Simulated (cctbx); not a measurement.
## Accept or mend?

Cell a = 9.8150 Å, b = 11.7500 Å, c = 5.7860 Å, α = 90.00°, β = 90.00°, γ = 90.00°; space group Ibam (no. 72).

Simulated single-crystal data (cctbx): Mo Kα, λ = 0.71073 Å, to d = 0.65 Å, 70 % of the full sphere, strongest reflection 70000 counts, noise from counting, a 3 % proportional error and a noise floor of 2 counts (s.d.); no absorption.

An anisotropic refinement with weights 1/σ² prints:

```text
Rint 0.026, 692 unique reflections to 0.65 A
cycle     R1     wR2    GooF  max shift (A)
   1  0.0387  0.1162   5.013   0.00057
   2  0.0160  0.0476   2.054   0.00000
final R1 0.0160 wR2 0.0476 GooF 2.054  parameters 29  data/parameter 23.9
atom        x        y        z      Ueq    occ   su(xyz)  su(Uiso or U11)
Lu1    0.26742  0.13758  0.50000   0.0109  1.000  0.00002  0.0001
Zn1    0.84013  0.89541  0.00000   0.0088  1.000  0.00006  0.0002
Ge1    0.50000  0.00000  0.75000   0.0145  1.000  0.00000  0.0003
Ge2    0.61130  0.86022  0.00000   0.0182  1.000  0.00007  0.0003
Zn2    0.00000  0.00000  0.75000   0.0161  1.000  0.00000  0.0004
Si1    0.50000  0.26834  0.25000   0.0193  1.000  0.00016  0.0007
difference map: max 2.05 min -1.93 rms 0.27
Q1    0.1621  0.1317  0.0000    8    2.08  0.32 A from Zn1
Q2    0.1519  0.0811  0.0000    8    1.59  0.29 A from Zn1
Q3    0.1544  0.1397  0.2287   16    0.70  1.39 A from Zn1
Q4    0.2086  0.3713  0.5000    8    0.60  0.96 A from Ge2
Q5    0.2304  0.2040  0.0000    8    0.59  1.36 A from Zn1
Q6    0.1352  0.0006  0.0000    8    0.59  1.25 A from Zn1
```

**Question.** Can this result stand? If not, what is the likely fault?

Mend it. The fault: elements exchanged: Ge2 is Zn and Zn1 is Ge. Against the right model at the same level, R1 goes from 0.0090 to 0.0160 and GooF from 0.93 to 2.05, U of Zn1 shrinks from 0.0124 to 0.0088 Å², U of Ge2 swells from 0.0144 to 0.0182 Å², the top difference peak, 2.1 e/Å³, lies on Zn1 and a hole of -1.9 e/Å³ opens. Ge2 has 2 electrons too many and its U swells to shed them, as expected (near an absorption edge f′ can widen the mismatch well beyond the difference in Z); Zn1 has 2 electrons too few and its U shrinks to make up, as expected (near an absorption edge f′ can widen the mismatch well beyond the difference in Z).

The compound is Lu2Zn3Si2Ge3. The right model at the same level gives:

```text
Rint 0.026, 692 unique reflections to 0.65 A
cycle     R1     wR2    GooF  max shift (A)
   1  0.0090  0.0219   0.945   0.00015
   2  0.0090  0.0216   0.931   0.00000
final R1 0.0090 wR2 0.0216 GooF 0.931  parameters 29  data/parameter 23.9
atom        x        y        z      Ueq    occ   su(xyz)  su(Uiso or U11)
Lu1    0.26742  0.13759  0.50000   0.0109  1.000  0.00001  0.0000
Ge1    0.84011  0.89540  0.00000   0.0124  1.000  0.00003  0.0001
Ge2    0.50000  0.00000  0.75000   0.0146  1.000  0.00000  0.0002
Zn1    0.61136  0.86023  0.00000   0.0144  1.000  0.00003  0.0001
Zn2    0.00000  0.00000  0.75000   0.0161  1.000  0.00000  0.0002
Si1    0.50000  0.26836  0.25000   0.0195  1.000  0.00007  0.0003
difference map: max 0.54 min -0.67 rms 0.15
Q1    0.2149  0.1295  0.0870   16    0.56  0.79 A from Ge1
Q2    0.1555  0.1363  0.2397   16    0.53  1.44 A from Ge1
Q3    0.2389  0.2141  0.0000    8    0.53  1.50 A from Ge1
Q4    0.0477  0.1042  0.5000    8    0.50  1.95 A from Zn2
Q5    0.1732  0.0214  0.0000    8    0.49  0.99 A from Ge1
Q6    0.0000  0.3388  0.2500    8    0.47  1.26 A from Si1
```

Isotropic U is held between 0.0001 and 1 Å² by the program, and listed peak heights are interpolated, so they can pass the grid's maximum.

This is a model crystal, built by substitution and not relaxed, with assumed displacement parameters.

Run times and hardware (cctbx, Lu2Zn3Si2Ge3), all on 1 thread of Arm Neoverse N1, shared host:

| run | wall time |
| --- | --- |
| refinement | 0.51 s |
| refinement (altered settings) | 0.54 s |

[Middle refinement cycles are left out of these outputs.]

[Logs are printed without paths, hosts, clocks, repeated set-up lines and the standing remarks that a program may print on its own settings, such as how far it seeks lower states.]
